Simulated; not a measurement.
# AlP(110)/C(110) interface (114 atoms): cost and accuracy of settings, part 2 of 2

One fixed geometry of AlP(110)/C(110) interface (114 atoms) is solved on a ladder of settings. A setting counts as converged where the r.m.s. difference of forces stays under 1 % of the r.m.s. force.

Kohn-Sham DFT, PBE, PAW (set soft_2), plane waves.

The cell: 12 Al, 12 P and 90 C. The host structure and its lattice constant were typed by rule, without a check against the phase diagram. Beside vacuum, support functions can miss their usual error bounds without a warning. The main run has no spin polarisation.

So far. Step 6 (Cutoff 600 eV): Forces differ from the reference by 0.66 meV/Å r.m.s., 0.042 % of their size, well within a tolerance of 1 %; the energy by -2.9 meV/atom. It took 2.1 min and 13 cycles; the reference's time can't be set against it, since the two runs asked for unlike analyses. Step 7 (Other settings): Forces differ from the reference by 530 meV/Å r.m.s., 34 % of their size, far over a tolerance of 1 %; the energy by +1307 meV/atom.

### Step 9. What the reference run shows

With the settings judged, the reference run is read for its physics.

Neighbours are counted within 1.85 Å (C-C), 2.62 Å (C-Al), 2.23 Å (C-P), 2.77 Å (Al-P).

Length of the force by element and coordination:

```
element  coordination  atoms  mean length of the force (eV/Å)  spread  least   most
     Al           all     12                             1.41   0.825  0.226   3.25
     Al             3      4                             1.67  0.0932   1.55   1.76
     Al             4      4                            0.418   0.162  0.226  0.606
     Al             5      4                             2.13   0.656   1.63   3.25
      C           all     90                             2.64    1.31  0.648   5.38
      C             3     25                             4.34   0.612   3.07   5.38
      C             4     63                             1.98   0.838  0.648   4.59
      C             5      2                             2.17   0.318   1.85   2.49
      P           all     12                             1.24   0.543  0.503   2.72
      P             3      5                             1.14   0.111  0.953   1.26
      P             4      6                             1.25   0.736  0.503   2.72
      P             6      1                             1.66       0   1.66   1.66
```

Löwdin charges by element and coordination (they lack the spilled electrons, 0.027 e an atom on average):

```csv
element,coordination,atoms,mean charge (e),spread,least,most
Al,all,12,0.477,0.0868,0.357,0.612
Al,3,4,0.540,9.0e-4,0.539,0.542
Al,4,4,0.371,0.009,0.357,0.381
Al,5,4,0.520,0.0736,0.420,0.612
C,all,90,-0.004,0.069,-0.243,0.057
C,3,25,-0.0244,0.0462,-0.115,0.0274
C,4,63,0.0089,0.0699,-0.243,0.057
C,5,2,-0.156,0.0013,-0.157,-0.154
P,all,12,-0.186,0.272,-0.438,0.309
P,3,5,-0.313,0.226,-0.438,0.138
P,4,6,-0.162,0.226,-0.321,0.241
P,6,1,0.309,0,0.309,0.309
```

By region:

| region | atoms | mean length of the force (eV/Å) |
| --- | --- | --- |
| AlP | 24 | 1.32 |
| C | 90 | 2.64 |

States in the cell by windows of 1 eV, zero at the Fermi level; the larger projections on atomic orbitals stand beside the total:

| from (eV) | to (eV) | total | C p | AlP | P p | Al p | C s |
| --- | --- | --- | --- | --- | --- | --- | --- |
| -10 | -9 | 18.7 | 9.3 | 5.5 | 0.2 | 1.4 | 3.8 |
| -9 | -8 | 24.3 | 19.6 | 1.0 | 0.3 | 0.2 | 3.5 |
| -8 | -7 | 21.3 | 17.1 | 1.6 | 0.7 | 0.3 | 2.4 |
| -7 | -6 | 38.2 | 32.4 | 2.8 | 1.6 | 0.4 | 2.9 |
| -6 | -5 | 42.2 | 29.1 | 10.5 | 5.9 | 1.1 | 2.4 |
| -5 | -4 | 43.4 | 32.8 | 8.4 | 4.9 | 1.4 | 2.0 |
| -4 | -3 | 34.6 | 20.7 | 12.9 | 8.4 | 3.3 | 0.9 |
| -3 | -2 | 25.3 | 10.9 | 13.8 | 9.4 | 3.7 | 0.4 |
| -2 | -1 | 24.4 | 11.8 | 11.5 | 8.4 | 2.4 | 0.8 |
| -1 | 0 | 30.2 | 20.5 | 6.8 | 4.9 | 1.3 | 2.3 |
| 0 | 1 | 27.4 | 14.8 | 9.7 | 2.9 | 4.8 | 2.2 |
| 1 | 2 | 11.2 | 6.5 | 3.1 | 1.1 | 1.1 | 1.1 |
| 2 | 3 | 9.4 | 1.9 | 6.0 | 1.6 | 2.4 | 0.4 |
| 3 | 4 | 19.9 | 1.3 | 14.0 | 3.1 | 6.6 | 0.7 |
| 4 | 5 | 26.4 | 3.2 | 13.4 | 3.3 | 7.9 | 1.9 |

Between -22 and -10 eV lie 155 more states.

The levels nearest the highest filled one (over half full), pooled over k-points and spins:

| level less the highest filled one (eV) | occupation |
| --- | --- |
| -0.0959 | 1.90 |
| -0.0782 | 1.86 |
| -0.0472 | 1.76 |
| -0.0137 | 1.58 |
| -0.001 | 1.48 |
| 0 | 1.48 |
| 0.0837 | 0.691 |
| 0.0899 | 0.637 |
| 0.138 | 0.303 |
| 0.147 | 0.26 |
| 0.225 | 0.061 |
| 0.239 | 0.046 |

Planar average of the electrostatic potential energy along the normal, with the Fermi level as zero, after a running mean with a triangular window 4 Å wide at its base:

```
height (Å)  potential energy (eV)
       0.0                   5.05
       0.7                   4.90
       1.3                   4.79
       2.0                   4.64
       2.6                   4.50
       3.3                   4.19
       3.8                   3.50
       4.5                   1.70
       5.1                  -0.13
       5.8                  -2.25
       6.4                  -3.26
       7.1                  -3.61
       7.8                  -3.72
       8.4                  -3.74
       9.1                  -3.71
       9.6                  -3.94
      10.3                  -4.78
      10.9                  -6.01
      11.6                  -8.48
      12.2                  -9.70
      12.9                 -11.22
      13.5                 -11.26
      14.2                 -11.55
      14.7                 -11.23
      15.4                 -11.03
      16.2                  -8.93
      16.7                  -6.41
      17.4                  -1.48
      18.0                   1.90
      18.7                   4.69
      19.3                   5.52
      20.0                   5.57
      20.6                   5.48
      21.3                   5.34
      21.8                   5.22
      22.5                   5.08
```

Electrostatic potential energy in the ca plane at fractional y = 0.002, with atoms of Al and P and C within 0.2 Å of it. With pseudopotentials it is smooth inside the atoms' cores, unlike the true potential.

Ten even steps from '0' (-48 eV) to '9' (8 eV), each cell a mean:
```
99999999999998757767999986676689986226898622
99999999999999876678999998766789984004888400
99999999999999998899999999888999987436888744
99999999999999999999999999999999998888999888
99999999999999999999999999999999999889999999
99999999999999999999999999999999888888888888
99999999999999999999887899999985247667424756
99999999999999999998621379999972016776101666
99999999999999999997300058999986358888535888
99999999999999887788400168777888789998878899
99999999999998755668765677666687678998777899
99999999999998667767899886787677678998767899
99999999999998667667999986676676468998657899
99999999999999866678999998766787678998767899
99999999999999998899999999989987678998757899
99999999999999999999999999999972027887202788
99999999999999999999999999999971027776202666
99999999999999999999999999999997678778767877
99999999999999999999887899999999999889999988
99999999999999999998621479999999999989999988
99999999999999999997200058999999998778888867
99999999999999887787400168878899985104888400
99999999999998756667755687666789985004888400
99999999999998657767899986687679997557898755
```
Columns run along c (16.0 Å, from fractional 0.00 to 0.71 of the cell; values clipped at the 3rd and 97th percentile), rows up along a (10.8 Å). Atoms in or near the plane, at fractional coordinates: Al at (0.27, 0.00), P at (0.35, 0.13), Al at (0.44, 0.00), Al at (0.26, 0.50), P at (0.35, 0.63), Al at (0.43, 0.50), C at (0.51, 0.32), C at (0.63, 0.33), C at (0.57, 0.07), C at (0.68, 0.07).

Valence density in the ca plane at fractional y = 0.002, with atoms of Al and P and C within 0.2 Å of it. It is the smooth field of the valence electrons, not physical close to the nuclei.

Ten even steps from '0' (0.0 e/Å³) to '9' (1.8 e/Å³), each cell a mean:
```
00000000000000000000000000000010114884112588
00000000000000000000000000000011125995212599
00000000000000000000000000000000124774212477
00000000000000000000000000000000011331101122
00000000000000000000000000000000001111000111
00000000000000000000000000000001222222222222
00000000000000000000122110000025776556777655
00000000000000000001233321000137997557999755
00000000000000000012310231000125753223575322
00000000000000000112432332100123431001343101
00000000000000000012333332100124542001353100
00000000000000000001111111000136852112575211
00000000000000000000000000000135752102575201
00000000000000000000000000000124642001453100
00000000000000000000000000000125642112564211
00000000000000000000000000000137974335898533
00000000000000000000000000000137986556999755
00000000000000000000000000000013443333443333
00000000000000000000122110000000111111111111
00000000000000000001233321000000001111000111
00000000000000000012310231000000112443111354
00000000000000000113432332100111125996323698
00000000000000000012333322100111125996212699
00000000000000000001111111000010014884111487
```
Columns run along c (16.0 Å, from fractional 0.00 to 0.71 of the cell), rows up along a (10.8 Å). Atoms in or near the plane, at fractional coordinates: Al at (0.27, 0.00), P at (0.35, 0.13), Al at (0.44, 0.00), Al at (0.26, 0.50), P at (0.35, 0.63), Al at (0.43, 0.50), C at (0.51, 0.32), C at (0.63, 0.33), C at (0.57, 0.07), C at (0.68, 0.07).

Forces differ by site in this geometry: C atoms with 3 neighbours bear 4.3 eV/Å on average, against 2.0 eV/Å for those with 4. Mean Löwdin charges: Al +0.48, C -0.00, P -0.19 e (they miss 0.69 % of the electrons, so they add up to more than the cell's charge). Within 0.4 eV of the Fermi level the largest share is C p (72 % of the projected weight). The potential slopes across the vacuum by 0.20 eV/Å: the slab bears a dipole, and with periodic images along the normal there is no flat vacuum level to read.

### Step 10. Distances and neighbours

These statistics describe the geometry on which the runs were made.

Normalised to the volume that the atoms fill. g(r), total and by pair (bins of 0.2 Å):

| r (Å) | total | C-C | C-Al | C-P | Al-Al | Al-P | P-P |
| --- | --- | --- | --- | --- | --- | --- | --- |
| 1.40 | 0.18 | 0.29 | 0.00 | 0.00 | 0.00 | 0.00 | 0.00 |
| 1.60 | 4.18 | 6.72 | 0.00 | 0.00 | 0.00 | 0.00 | 0.00 |
| 1.80 | 0.02 | 0.00 | 0.00 | 0.12 | 0.00 | 0.00 | 0.00 |
| 2.00 | 0.10 | 0.00 | 0.41 | 0.18 | 0.00 | 0.00 | 0.00 |
| 2.20 | 0.09 | 0.00 | 0.00 | 0.16 | 0.00 | 2.81 | 0.00 |
| 2.40 | 1.11 | 0.98 | 0.28 | 0.28 | 0.00 | 18.35 | 0.00 |
| 2.60 | 3.79 | 5.97 | 0.22 | 0.12 | 0.00 | 0.00 | 0.00 |
| 2.80 | 0.09 | 0.07 | 0.05 | 0.19 | 0.00 | 0.00 | 0.00 |
| 3.00 | 3.02 | 4.78 | 0.31 | 0.00 | 0.00 | 0.00 | 0.00 |
| 3.20 | 0.11 | 0.00 | 0.16 | 0.49 | 0.00 | 0.00 | 0.00 |
| 3.40 | 0.09 | 0.00 | 0.27 | 0.26 | 0.00 | 0.00 | 0.00 |
| 3.60 | 1.07 | 1.60 | 0.29 | 0.18 | 0.00 | 0.00 | 0.00 |
| 3.80 | 1.15 | 1.01 | 0.40 | 0.27 | 19.01 | 0.00 | 18.23 |
| 4.00 | 1.05 | 1.55 | 0.22 | 0.26 | 0.00 | 0.00 | 0.76 |
| 4.20 | 0.14 | 0.02 | 0.24 | 0.52 | 0.00 | 0.00 | 0.00 |
| 4.40 | 2.65 | 3.84 | 0.42 | 0.24 | 0.00 | 6.40 | 0.00 |
| 4.60 | 1.43 | 1.89 | 0.35 | 0.33 | 0.00 | 6.25 | 0.00 |
| 4.80 | 0.34 | 0.34 | 0.40 | 0.37 | 0.00 | 0.00 | 0.00 |
| 5.00 | 0.77 | 0.99 | 0.41 | 0.48 | 0.00 | 0.00 | 0.00 |
| 5.20 | 0.85 | 1.20 | 0.26 | 0.34 | 0.00 | 0.00 | 0.00 |
| 5.40 | 1.08 | 1.36 | 0.57 | 0.33 | 3.77 | 0.00 | 3.96 |
| 5.60 | 1.02 | 1.36 | 0.46 | 0.56 | 0.19 | 0.00 | 0.00 |
| 5.80 | 0.86 | 1.04 | 0.47 | 0.45 | 0.00 | 2.88 | 0.00 |
| 6.00 | 0.46 | 0.37 | 0.39 | 0.54 | 0.00 | 3.15 | 0.00 |
| 6.20 | 0.55 | 0.57 | 0.63 | 0.56 | 0.00 | 0.00 | 0.00 |
| 6.40 | 1.01 | 1.36 | 0.55 | 0.45 | 0.00 | 0.00 | 0.00 |
| 6.60 | 0.69 | 0.56 | 0.50 | 0.44 | 8.35 | 0.00 | 8.50 |
| 6.80 | 1.73 | 2.46 | 0.51 | 0.67 | 0.13 | 0.00 | 0.00 |

Bonds by pair of elements; cutoffs follow the first minimum of g(r), held within bounds set by covalent radii, and pairs that aren't listed don't count as bonded:

```csv
pair A-B,cutoff (Å),bonds,mean length (Å),spread (Å),shortest (Å),B about A,A about B
C-C,1.85,162,1.55,0.028,1.46,3.6,3.6
C-Al,2.62,8,2.14,0.199,1.91,0.089,0.667
C-P,2.23,5,2.05,0.157,1.78,0.056,0.417
Al-P,2.77,40,2.35,0.034,2.29,3.33,3.33
```

How many atoms have how many bonded neighbours:

| element | mean | 3 | 4 | 5 | 6 |
| --- | --- | --- | --- | --- | --- |
| Al | 4 | 4 | 4 | 4 | 0 |
| C | 3.74 | 25 | 63 | 2 | 0 |
| P | 3.75 | 5 | 6 | 0 | 1 |

By these cutoffs 70 % of C atoms have 4 and 50 % of P atoms have 4 bonded neighbours.

Local excerpt of 8 atoms (numbers count through the whole input) about P18, which has 6 bonded neighbours where the commonest count for P is 4; x, y, z are measured from there.

| atom | x | y | z | distance (Å) | bonds | Löwdin charge (e) | Fx | Fy | Fz (eV/Å) |
| --- | --- | --- | --- | --- | --- | --- | --- | --- | --- |
| P18 | 0.00 | 0.00 | 0.00 | 0.00 | 6 | 0.31 | -1.61 | 0.12 | -0.36 |
| C106 | 0.29 | 0.86 | 1.81 | 2.02 | 5 | -0.16 | -0.17 | -1.55 | 0.99 |
| C95 | 1.24 | -0.40 | 1.77 | 2.20 | 5 | -0.15 | 0.72 | 1.09 | 2.11 |
| C25 | -1.22 | 0.44 | 1.80 | 2.22 | 4 | -0.06 | 1.75 | 4.05 | -1.00 |
| Al5 | 1.33 | -1.88 | -0.02 | 2.30 | 5 | 0.48 | 0.86 | -0.57 | 1.27 |
| Al11 | 1.34 | 1.90 | 0.02 | 2.33 | 5 | 0.42 | 1.47 | 1.08 | 0.71 |
| Al15 | -1.36 | 0.06 | -1.94 | 2.37 | 4 | 0.36 | -0.21 | -0.24 | -0.44 |
| C26 | -0.90 | -2.50 | 1.80 | 3.21 | 3 | -0.11 | -2.39 | -3.01 | 1.15 |

The column of bonds counts only the pairs C-C within 1.85 Å, C-Al within 2.62 Å, C-P within 2.23 Å, Al-P within 2.77 Å; other neighbours, such as metal atoms beside each other in a compound, aren't counted, and periodic images can show an atom twice.

### Step 11. Outcome

```yaml
free_energy_per_atom: -333.6191 eV/atom
r_m_s_force_component: 1.562 eV/Å
wall_time_of_the_6_dft_runs: 14 min
```

In words: Tightening the reference moves its forces by 0.042 % with a cutoff of 600 eV, within the tolerance. No finished run tests a denser k-mesh on its own, so convergence there is open, and in a cell without a clear gap sampling can be the largest error. Of the other numerical variants, support functions high (0.033 %) stays within 1 % of the reference; basis.ecutwfc = "14.7 Ry", scf.convergence.dr2_threshold = 0.0001 and scf.lower_state_search = "light" (34 %) lies over 1 %. Among the changes of functional, dispersion, potentials or spin set against this reference, functional RPBE moves the forces most, by 50 meV/Å r.m.s. (3.2 %). At 114 atoms the run with support functions high takes roughly 5.9 times the time of plane waves (whose run also made extra analyses, so the like-for-like ratio is larger), in 24 SCF cycles against 13. Differences between support functions and plane waves include what basis error the plane-wave run still has.

12 levels are partly filled, by over 2 % (on the run's k-points): no clear gap opens at this level. Levels of broken or missing bonds inside a gap of the host would look the same. Forces differ by site in this geometry: C atoms with 3 neighbours bear 4.3 eV/Å on average, against 2.0 eV/Å for those with 4. Counting bonds as in the table, 70 % of C atoms have 4 and 50 % of P atoms have 4 bonded neighbours.

Caveats: The geometry was built by rule, was displaced at random and isn't relaxed at this level: its force components are 1.6 eV/Å r.m.s. The slab bears a dipole and has periodic images along its normal, so a spurious field crosses the vacuum.

Measured cost of this study's runs, whether or not they are used above (Al2P2C15, 114 atoms, k-mesh 1×2×1), all on 4 threads of Arm Neoverse V2, shared host:

| run | level | cutoff | wall time |
| --- | --- | --- | --- |
| SCF and DOS | PBE | 420 eV | 78 s |
| SCF | PBE, high-accuracy support functions | 420 eV | 7.7 min |
| SCF and DOS | PBE+D4 | 420 eV | 72 s |
| SCF and DOS | RPBE | 420 eV | 70 s |
| SCF and DOS | PBE | 600 eV | 2.1 min |
| SCF and DOS (altered settings) | PBE | 200 eV | 25 s |

[Logs are printed without paths, hosts, clocks, repeated set-up lines and the standing remarks that a program may print on its own settings, such as how far it seeks lower states.]

[Hosts, paths, dates, database ids (printed as entryN), source tags and the programs' standing remarks are cut or masked in the printed files.]
